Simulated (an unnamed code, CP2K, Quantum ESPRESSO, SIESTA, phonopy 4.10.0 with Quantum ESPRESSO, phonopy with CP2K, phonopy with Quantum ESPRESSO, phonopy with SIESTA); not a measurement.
## K3Pb (Fm-3m): modes at Γ in several programs

Aim: the zone-centre modes of K3Pb (Fm-3m) from the forces on displaced atoms, in more than one program.

Calculated with Quantum ESPRESSO 7.5; DFT PBE, scalar-relativistic, plane waves, SSSP efficiency pseudopotentials (first level).

The structure was built from a prototype and need not be the compound's stable phase.

**1. Starting point**

It takes space group Fm-3m (No. 225, cubic). Conventional cell: a = 9.825 Å, b = 9.825 Å, c = 9.825 Å, α = 90.00°, β = 90.00°, γ = 90.00°. Nearest to Pb lie 8 K at 4.25 Å. Nearest to K lie 8 K at 4.25 Å. Nearest to K lie 4 Pb at 4.25 Å and 4 K at 4.25 Å. Farther neighbours are not listed.

**2. A probe with smearing**

A cheap run with smearing and empty bands tells whether the crystal has a gap, which sets the smearing width and the k meshes later on.

This step: DFT PBE, scalar-relativistic, plane waves, PAW; PAW set soft_1 (unnamed code).

The input, input.yaml:

```yaml
crystal:
  lattice:
    - [-4.912615, 0.0, 4.912615]
    - [0.0, 4.912615, 4.912615]
    - [-4.912615, 4.912615, 0.0]
  atoms:
    - { symbol: Pb, position: [0.0, 0.0, 0.0] }
    - { symbol: K, position: [0.5, 0.5, 0.5] }
    - { symbol: K, position: [0.75, 0.75, 0.75] }
    - { symbol: K, position: [0.25, 0.25, 0.25] }
kpoints:
  mp_grid: { grid: [4, 4, 4] }
hamiltonian:
  xc: pbe
  pseudopotentials: { kind: paw, paw: { folder: soft_1 } }
scf:
  occupations: { method: gaussian, width: 0.1 }
output:
  forces: true
  stress: true
  eigenvalues: true
```

Started as:

```sh
> dft run input.yaml --threads 4 --pin off --max-ram 9216MiB --backend cpu --events-out ev --progress --plain --runs-dir out
```

Numbers of over 12 decimals in the logs are rounded to 6 here.

Output:

```text
Engine: dft, aarch64-unknown-linux-gnu
Pseudopotentials: kind: paw
Pseudopotential: Pb, paw, valence charge 14, recommended cutoff 420 eV (normal), soft_1/Pb.paw
Pseudopotential: K, paw, valence charge 9, recommended cutoff 420 eV (normal), soft_1/K.paw
Functional definition: PBE
  parameter kappa = 0.804
  parameter beta = 0.066725
  exchange = pbe_x(kappa = kappa, mu = beta*pi^2/3)
  correlation = pbe_c(beta = beta)
Crystal: 4 atoms, lattice volume = 237.120 Å³
Basis set: ecut = 420 eV, 4645 PW (Γ), exchange–correlation on 96×96×96 points (8 copies of the dense FFT grid, shifted against one another)
Bands: 25, of which v1, the nominal top of the filled ones, is band 21 counted from 1 (20 counted from 0)
Symmetry: 48 space group operations
Space group: Fm-3m (ITA 225), of the structure as read, at distance tolerance 6.2e-5 Å
k-points: 8 of 64
Non-local potential: Pb, projectors of the file, l = 0: 2, l = 1: 2, l = 2: 2, l = 3: 1
[...]
E_smearing   = -0.048887  (= −TS)
  E_closure    = 0.000000  (closes the sum)
  Σ components = -16522.100645   (vs F -16522.100645, Δ=0.00e0)
--- Forces (eV/Å), atoms counted from 1 ---
  atom   1  Pb     0.00000000     0.00000000    -0.00000000
  atom   2  K     -0.00000000    -0.00000000     0.00000000
  atom   3  K     -0.00000000     0.00000000    -0.00000000
  atom   4  K      0.00000000     0.00000000    -0.00000000
  max |Σ_I F_I| component: 1.16e-17 eV/Å
--- Stress (GPa, compression-positive) ---
       -1.241289       0.000000      -0.000000
       -0.000000      -1.241289      -0.000000
       -0.000000       0.000000      -1.241289
  P = ⅓ Tr σ = -1.2413 GPa (-12.413 kbar)
--- Band table (eV; the first three rows and the last of 8) ---
  k-point 0: bands = [... 17 lower, -4.9022, 1.9697, 2.7752, 2.7752, 2.7752, 5.0998, 5.0998, 5.1278]
  k-point 1: bands = [... 17 lower, -4.8799, 1.5824, 2.7165, 2.7165, 3.2986, 4.9702, 4.9702, 5.0717]
  k-point 2: bands = [... 17 lower, -4.8575, 1.3878, 2.6626, 2.6626, 3.4225, 4.8758, 4.8758, 4.8847]
  k-point 7: bands = [... 17 lower, -4.8459, 1.9422, 1.9422, 2.2093, 3.8379, 4.7176, 5.0134, 5.0134]
[key lines of the parts left out:]
SCF converged after 10 iterations
Free energy (F): -16522.100645 eV
Fermi energy:    2.657312 eV
```

The job ended after 1 s (4 threads of Arm Neoverse V1, shared host; peak memory 0.49 GiB; 3.4 s of CPU time).

Worked out from the results:

| Item | Value |
| --- | --- |
| pressure | -1.241 GPa |
| volume per atom | 59.28 Å³ |
| gap on the k-mesh | 0 eV |

No gap opens on this mesh, so smearing is kept; the start stands at -1.2 GPa.

**3. Relaxing the cell, Quantum ESPRESSO PBE**

A level has its own equilibrium cell, which is sought here; levels that aren't relaxed below take the first one's cell. Plane waves with SSSP efficiency potentials: the basis doesn't move with the atoms and converges with the cutoff.

This step: DFT PBE, scalar-relativistic, plane waves, SSSP efficiency pseudopotentials (Quantum ESPRESSO 7.5).

The input, relax.py:

```python
import os
import numpy as np
from ase.io import read, write
from ase.calculators.espresso import Espresso, EspressoProfile
from ase.constraints import FixSymmetry
from ase.optimize import BFGS
from ase.filters import FrechetCellFilter

def calculator(label):
    return Espresso(profile=EspressoProfile(command='mpirun -n 4 pw.x -nk 4', pseudo_dir=os.path.abspath('pseudo')), directory=label,
                    pseudopotentials={'Pb': 'Pb.upf', 'K': 'K.upf'}, kpts=(8, 8, 8),
                    input_data=dict(ecutwfc=61.0, ecutrho=488.0, occupations='smearing', smearing='fd', degauss=0.00735, conv_thr=1e-10,
                                    mixing_beta=0.7, electron_maxstep=200, tprnfor=True, tstress=True, disk_io='none'))

atoms = read('POSCAR')
atoms.set_constraint(FixSymmetry(atoms, symprec=1e-3))
atoms.calc = calculator('relax')
opt = BFGS(FrechetCellFilter(atoms), trajectory='relax.traj')
if not opt.run(fmax=0.002, steps=80):
    raise RuntimeError('relaxation not converged')
print('cell', atoms.cell.cellpar().round(4), 'volume per atom', round(atoms.get_volume() / len(atoms), 4))
```

The input, POSCAR:

```
Pb K 
 1.0000000000000000
    -4.9126149999999997    0.0000000000000000    4.9126149999999997
     0.0000000000000000    4.9126149999999997    4.9126149999999997
    -4.9126149999999997    4.9126149999999997    0.0000000000000000
 Pb  K  
   1   3
Direct
 -0.0000000000000000  0.0000000000000000 -0.0000000000000000
  0.5000000000000001  0.5000000000000001  0.4999999999999999
  0.7500000000000000  0.7500000000000000  0.7500000000000000
  0.2500000000000001  0.2500000000000001  0.2500000000000000
```

Started as:

```sh
> python relax.py
```

Output:

```text
[clock times left out]
Step          Energy          fmax
BFGS:    0   -16457.305600        0.464546
BFGS:    1   -16457.314658        0.457474
BFGS:    2   -16457.513596        0.205010
BFGS:    3   -16457.546968        0.065989
BFGS:    4   -16457.551253        0.006164
BFGS:    5   -16457.551221        0.000170
cell [ 6.3927  6.3927  6.3927 60.     60.     60.    ] volume per atom 46.1832
```

Relaxation path:

```csv
step,energy less that of the first step (eV),volume (Å³)
1,0.0000,237.12
2,-0.0091,235.94
3,-0.2080,203.08
4,-0.2414,179.79
5,-0.2457,185.20
6,-0.2456,184.73
```

```csv
"conventional cell, symmetrised",before,after,change
a (Å),9.825,9.041,-8.0 %
b (Å),9.825,9.041,-8.0 %
c (Å),9.825,9.041,-8.0 %
volume (Å³/atom),59.28,46.18,-22.1 %
```

The relaxed structure:

```xyz
4
Lattice="-4.5203 0.0000 4.5203 0.0000 4.5203 4.5203 -4.5203 4.5203 0.0000" Properties=species:S:1:pos:R:3 pbc="T T T"
Pb    0.0000    0.0000    0.0000
K    -4.5203    4.5203    4.5203
K    -6.7805    6.7805    6.7805
K    -2.2602    2.2602    2.2602
```

Worked out from the results:

| Quantity | Value |
| --- | --- |
| volume per atom | 46.18 Å³ |

The cutoff is raised for this step, since the stress converges more slowly than the forces and a low one would shrink the cell.

**4. Forces on displaced atoms, Quantum ESPRESSO PBE (own cell)**

At the zone centre all cells move alike, so single atoms of the unit cell are moved, by 0.01 Å along the few directions that symmetry leaves unlike.

The input, forces.py:

```python
import os
import numpy as np
from ase.io import read, write
from ase.calculators.espresso import Espresso, EspressoProfile
from glob import glob

def calculator(label):
    return Espresso(profile=EspressoProfile(command='mpirun -n 4 pw.x -nk 4', pseudo_dir=os.path.abspath('pseudo')), directory=label,
                    pseudopotentials={'Pb': 'Pb.upf', 'K': 'K.upf'}, kpts=(8, 8, 8),
                    input_data=dict(ecutwfc=45.0, ecutrho=360.0, occupations='smearing', smearing='fd', degauss=0.00735, conv_thr=1e-10,
                                    mixing_beta=0.7, electron_maxstep=200, tprnfor=True, tstress=False, disk_io='none'))

forces = []
for name in sorted(glob('POSCAR-*')):
    atoms = read(name, format='vasp')
    atoms.calc = calculator(name.replace('POSCAR', 'disp'))
    forces.append(atoms.get_forces())
    print(name, 'energy', round(atoms.get_potential_energy(), 6), 'eV  largest force', round(float(abs(forces[-1]).max()), 5), 'eV/A', flush=True)
np.save('forces.npy', np.array(forces))
```

The input, POSCAR:

```
Pb K 
 1.0000000000000000
    -4.5203411000000004    0.0000000000000000    4.5203410999999996
     0.0000000000000000    4.5203411000000040    4.5203411000000004
    -4.5203411000000004    4.5203411000000031    0.0000000000000000
 Pb  K  
   1   3
Direct
 -0.0000000000000000  0.0000000000000000 -0.0000000000000000
  0.5000000000000000  0.4999999999999999  0.5000000000000000
  0.7500000000000000  0.7499999999999999  0.7500000000000001
  0.2500000000000000  0.2499999999999999  0.2500000000000000
```

The input, displace.py:

```python
import phonopy
from phonopy.interface.calculator import read_crystal_structure, write_supercells_with_displacements

cell, info = read_crystal_structure('POSCAR', interface_mode='vasp')
ph = phonopy.Phonopy(cell, supercell_matrix=[1, 1, 1], primitive_matrix='P')
ph.generate_displacements(distance=0.01)
write_supercells_with_displacements('vasp', ph.supercell, ph.supercells_with_displacements)
ph.save('phonopy_disp.yaml')
print(len(ph.supercells_with_displacements), 'displaced supercells of', len(ph.supercell), 'atoms')
```

Started as:

```sh
> python displace.py
> python forces.py
```

Output:

```text
POSCAR-001 energy -16457.506781 eV  largest force 0.00522 eV/A
POSCAR-002 energy -16457.506785 eV  largest force 0.00469 eV/A
POSCAR-003 energy -16457.506767 eV  largest force 0.00713 eV/A
```

The largest force components lie between 0.0047 and 0.0071 eV/Å; forces this small want a tight SCF. The forces are taken at 45 Ry, well under the cutoff of the relaxation, so they carry a larger basis error.

**5. Force constants by phonopy, Quantum ESPRESSO PBE (own cell)**

Forces over shifts give the constants, symmetry fills in the rest, and the drift of the forces is removed so that the acoustic modes vanish at Γ.

The input, phonons.py:

```python
import numpy as np
import phonopy

ph = phonopy.load('phonopy_disp.yaml', produce_fc=False, is_nac=False)
f = np.load('forces.npy')
ph.forces = f - f.mean(axis=1, keepdims=True)
ph.produce_force_constants()
ph.symmetrize_force_constants()
ph.run_qpoints([[0, 0, 0]])
print('THz', np.round(ph.qpoints.frequencies[0], 3))
ph.set_irreps([0, 0, 0], degeneracy_tolerance=0.05)
ph.show_irreps()
```

Started as:

```sh
> python phonons.py
```

Output:

```text
THz [-0.    -0.     0.     1.354  1.354  1.354  2.78   2.78   2.78   2.84
  2.84   2.84 ]

-------------------------------
  Irreducible representations
-------------------------------
q-point: [0. 0. 0.]
Point group: m-3m
Point group at q-point: m-3m

Original rotation matrices:

     1         2         3         4         5         6
 --------  --------  --------  --------  --------  --------
  1  0  0  -1  0  0   1  1  1  -1 -1 -1   0  1  0   0 -1  0
  0  1  0   0 -1  0   0  0 -1   0  0  1   1  0  0  -1  0  0
  0  0  1   0  0 -1  -1  0  0   1  0  0  -1 -1 -1   1  1  1

     7         8         9        10        11        12
 --------  --------  --------  --------  --------  --------
  0  0 -1   0  0  1   0  0  1   0  0 -1  -1  0  0   1  0  0
  1  1  1  -1 -1 -1  -1 -1 -1   1  1  1   0 -1  0   0  1  0
  0 -1  0   0  1  0   1  0  0  -1  0  0   1  1  1  -1 -1 -1

    13        14        15        16        17        18
 --------  --------  --------  --------  --------  --------
 -1 -1 -1   1  1  1   0 -1  0   0  1  0   0  0  1   0  0 -1
  0  0  1   0  0 -1  -1  0  0   1  0  0   0  1  0   0 -1  0
  0  1  0   0 -1  0   0  0 -1   0  0  1  -1 -1 -1   1  1  1

    19        20        21        22        23        24
 --------  --------  --------  --------  --------  --------
 -1  0  0   1  0  0  -1 -1 -1   1  1  1   0 -1  0   0  1  0
  0  0 -1   0  0  1   1  0  0  -1  0  0   1  1  1  -1 -1 -1
  0 -1  0   0  1  0   0  0  1   0  0 -1  -1  0  0   1  0  0

    25        26        27        28        29        30
 --------  --------  --------  --------  --------  --------
  1  0  0  -1  0  0   1  1  1  -1 -1 -1   0  1  0   0 -1  0
 -1 -1 -1   1  1  1   0 -1  0   0  1  0   0  0  1   0  0 -1
  0  1  0   0 -1  0   0  0 -1   0  0  1   1  0  0  -1  0  0

    31        32        33        34        35        36
 --------  --------  --------  --------  --------  --------
  0  0 -1   0  0  1  -1 -1 -1   1  1  1   0 -1  0   0  1  0
[...]
37        38        39        40        41        42
 --------  --------  --------  --------  --------  --------
[...]
43        44        45        46        47        48
 --------  --------  --------  --------  --------  --------
[...]
Transformation matrix:

-0.500  0.000 -0.500
 0.000  0.500  0.500
 0.500  0.500  0.000

Rotation matrices after transformation matrix:

     E         i        C4        S4       C4^2       sgh
 --------  --------  --------  --------  --------  --------
[...]
C4        S4       C4^2       sgh       C2        sgd
 --------  --------  --------  --------  --------  --------
[...]
C4^2       sgh       C2        sgd       C3        S6
 --------  --------  --------  --------  --------  --------
[...]
C2        sgd       C3        S6        C4        S4
 --------  --------  --------  --------  --------  --------
[...]
C3        S6        C2        sgd       C3        S6
 --------  --------  --------  --------  --------  --------
[...]
C4        S4        C3        S6        C4        S4
 --------  --------  --------  --------  --------  --------
[...]
0  1  0   0 -1  0   0  0  1   0  0 -1   0  0  1   0  0 -1
  1  0  0  -1  0  0   1  0  0  -1  0  0   0 -1  0   0  1  0

    C3        S6        C2        sgd       C3        S6
 --------  --------  --------  --------  --------  --------
  0 -1  0   0  1  0  -1  0  0   1  0  0   0 -1  0   0  1  0
  0  0  1   0  0 -1   0  0  1   0  0 -1   0  0 -1   0  0  1
 -1  0  0   1  0  0   0  1  0   0 -1  0   1  0  0  -1  0  0

    C2        sgd       C3        S6        C4        S4
 --------  --------  --------  --------  --------  --------
 -1  0  0   1  0  0   0  1  0   0 -1  0   1  0  0  -1  0  0
  0  0 -1   0  0  1   0  0 -1   0  0  1   0  0 -1   0  0  1
  0 -1  0   0  1  0  -1  0  0   1  0  0   0  1  0   0 -1  0

Character table:

  1 (  -0.000): T1u
    ( 3,   0.0) ( 3, 180.0) ( 1,   0.0) ( 1, 180.0) ( 1, 180.0) ( 1,   0.0)
    ( 1,   0.0) ( 1, 180.0) ( 1, 180.0) ( 1,   0.0) ( 1, 180.0) ( 1,   0.0)
    ( 1, 180.0) ( 1,   0.0) ( 1, 180.0) ( 1,   0.0) ( 0,   0.0) ( 0,   0.0)
    ( 1, 180.0) ( 1,   0.0) ( 0,   0.0) ( 0,   0.0) ( 1,   0.0) ( 1, 180.0)
    ( 0,   0.0) ( 0,   0.0) ( 1, 180.0) ( 1,   0.0) ( 0,   0.0) ( 0,   0.0)
    ( 1,   0.0) ( 1, 180.0) ( 0,   0.0) ( 0,   0.0) ( 1,   0.0) ( 1, 180.0)
    ( 0,   0.0) ( 0,   0.0) ( 1, 180.0) ( 1,   0.0) ( 0,   0.0) ( 0,   0.0)
    ( 1, 180.0) ( 1,   0.0) ( 0,   0.0) ( 0,   0.0) ( 1,   0.0) ( 1, 180.0)

  4 (   1.354): T1u
    ( 3,   0.0) ( 3, 180.0) ( 1,   0.0) ( 1, 180.0) ( 1, 180.0) ( 1,   0.0)
    ( 1,   0.0) ( 1, 180.0) ( 1, 180.0) ( 1,   0.0) ( 1, 180.0) ( 1,   0.0)
    ( 1, 180.0) ( 1,   0.0) ( 1, 180.0) ( 1,   0.0) ( 0,   0.0) ( 0,   0.0)
    ( 1, 180.0) ( 1,   0.0) ( 0,   0.0) ( 0,   0.0) ( 1,   0.0) ( 1, 180.0)
    ( 0,   0.0) ( 0,   0.0) ( 1, 180.0) ( 1,   0.0) ( 0,   0.0) ( 0,   0.0)
    ( 1,   0.0) ( 1, 180.0) ( 0,   0.0) ( 0,   0.0) ( 1,   0.0) ( 1, 180.0)
    ( 0,   0.0) ( 0,   0.0) ( 1, 180.0) ( 1,   0.0) ( 0,   0.0) ( 0,   0.0)
    ( 1, 180.0) ( 1,   0.0) ( 0,   0.0) ( 0,   0.0) ( 1,   0.0) ( 1, 180.0)

  7 (   2.780): T2g
[...]
10 (   2.840): T1u
    ( 3,   0.0) ( 3, 180.0) ( 1,   0.0) ( 1, 180.0) ( 1, 180.0) ( 1,   0.0)
    ( 1,   0.0) ( 1, 180.0) ( 1, 180.0) ( 1,   0.0) ( 1, 180.0) ( 1,   0.0)
    ( 1, 180.0) ( 1,   0.0) ( 1, 180.0) ( 1,   0.0) ( 0,   0.0) ( 0,   0.0)
    ( 1, 180.0) ( 1,   0.0) ( 0,   0.0) ( 0,   0.0) ( 1,   0.0) ( 1, 180.0)
    ( 0,   0.0) ( 0,   0.0) ( 1, 180.0) ( 1,   0.0) ( 0,   0.0) ( 0,   0.0)
    ( 1,   0.0) ( 1, 180.0) ( 0,   0.0) ( 0,   0.0) ( 1,   0.0) ( 1, 180.0)
    ( 0,   0.0) ( 0,   0.0) ( 1, 180.0) ( 1,   0.0) ( 0,   0.0) ( 0,   0.0)
    ( 1, 180.0) ( 1,   0.0) ( 0,   0.0) ( 0,   0.0) ( 1,   0.0) ( 1, 180.0)
```

Numbers from this step:

```
highest optical zone-centre mode (no LO-TO term) : 94.74 cm⁻¹
lowest optical zone-centre mode                  : 45.17 cm⁻¹
```

No LO-TO term; unit eigenvectors of the mass-weighted matrix. The modes at Γ (shares of kinetic energy by element, %):

```csv
mode,frequency (cm⁻¹),symmetry,Pb %,K %
1,0.0,T1u,64,36
2,0.0,T1u,64,36
3,0.0,T1u,64,36
4,45.2,T1u,33,67
5,45.2,T1u,33,67
6,45.2,T1u,33,67
7,92.7,T2g,0,100
8,92.7,T2g,0,100
9,92.7,T2g,0,100
10,94.7,T1u,3,97
11,94.7,T1u,3,97
12,94.7,T1u,3,97
```

Displacements in mode 4 (45.2 cm⁻¹), the largest set to 1:
```
Pb1 -0.14 -0.09 -0.36
K2   0.39  0.24  1.00
K3   0.18  0.11  0.46
K4   0.18  0.11  0.46
```

Displacements in mode 11 (94.7 cm⁻¹), the largest set to 1:
```
Pb1  0.00 -0.02  0.12
K2   0.01 -0.19  1.00
K3  -0.01  0.16 -0.83
K4  -0.01  0.16 -0.83
```

The lowest optical mode at Γ lies at 45 cm⁻¹.

**6. Forces on displaced atoms, CP2K GFN1-xTB**

Extended tight binding keeps a minimal basis and fitted matrix elements, to save cost against DFT; its parameters were fitted to molecules.

This step: GFN1-xTB tight binding, periodic (CP2K 2026.2).

The input, forces.py:

```python
import os
import numpy as np
from ase.io import read, write
from ase.calculators.cp2k import CP2K
from glob import glob

INP = '''&FORCE_EVAL
 &DFT
  &QS
   METHOD xTB
   EPS_DEFAULT 1E-12
   &XTB
    GFN_TYPE 1
    DO_EWALD T
    CHECK_ATOMIC_CHARGES F
   &END
  &END
  &POISSON
   &EWALD
    EWALD_TYPE SPME
    ALPHA 1.0
    GMAX 75
   &END
  &END
  &KPOINTS
   SCHEME MONKHORST-PACK 8 8 8
   GAMMA_CENTERED T
  &END
  &SCF
   EPS_SCF 1E-6
   SCF_GUESS ATOMIC
   ADDED_MOS 8
   &DIAGONALIZATION
   &END
   &MIXING
    METHOD BROYDEN_MIXING
    ALPHA 0.2
    NBUFFER 10
   &END
   &SMEAR
    METHOD FERMI_DIRAC
    ELECTRONIC_TEMPERATURE 1160
   &END
  &END
 &END
&END'''

def calculator(label):
    return CP2K(command='mpirun -n 4 cp2k.psmp -s', label=label, xc=None, basis_set=None, basis_set_file=None, potential_file=None,
                pseudo_potential=None, cutoff=None, max_scf=200, poisson_solver=None, stress_tensor=False, print_level='MEDIUM', inp=INP)

forces = []
for name in sorted(glob('POSCAR-*')):
    atoms = read(name, format='vasp')
    atoms.calc = calculator(name.replace('POSCAR', 'disp'))
    forces.append(atoms.get_forces())
    print(name, 'energy', round(atoms.get_potential_energy(), 6), 'eV  largest force', round(float(abs(forces[-1]).max()), 5), 'eV/A', flush=True)
    atoms.calc.close()
np.save('forces.npy', np.array(forces))
```

POSCAR is that of step 4.

Changes to displace.py since step 4:

```diff
@@ -5,3 +5,3 @@
 ph = phonopy.Phonopy(cell, supercell_matrix=[1, 1, 1], primitive_matrix='P')
-ph.generate_displacements(distance=0.01)
+ph.generate_displacements(distance=0.03)
 write_supercells_with_displacements('vasp', ph.supercell, ph.supercells_with_displacements)
```

Started as:

```sh
> python displace.py
> python forces.py
```

Output:

```text
POSCAR-001 energy -71.054264 eV  largest force 0.01039 eV/A
POSCAR-002 energy -71.054282 eV  largest force 0.0104 eV/A
POSCAR-003 energy -71.054221 eV  largest force 0.00815 eV/A
```

Numbers from this step:

```yaml
net_force_left_over_by_displaced_cell: 0, 0, 0 eV/Å
```

The largest force components lie between 0.0081 and 0.010 eV/Å.

(Continued in part 2 of 2.)

[Host names and launcher messages were left out of these logs when they were recorded.]

[Logs are printed without paths, hosts, clocks, repeated set-up lines and the standing remarks that a program may print on its own settings, such as how far it seeks lower states.]

[Hosts, paths, dates, database ids (printed as entryN), source tags and the programs' standing remarks are cut or masked in the printed files.]
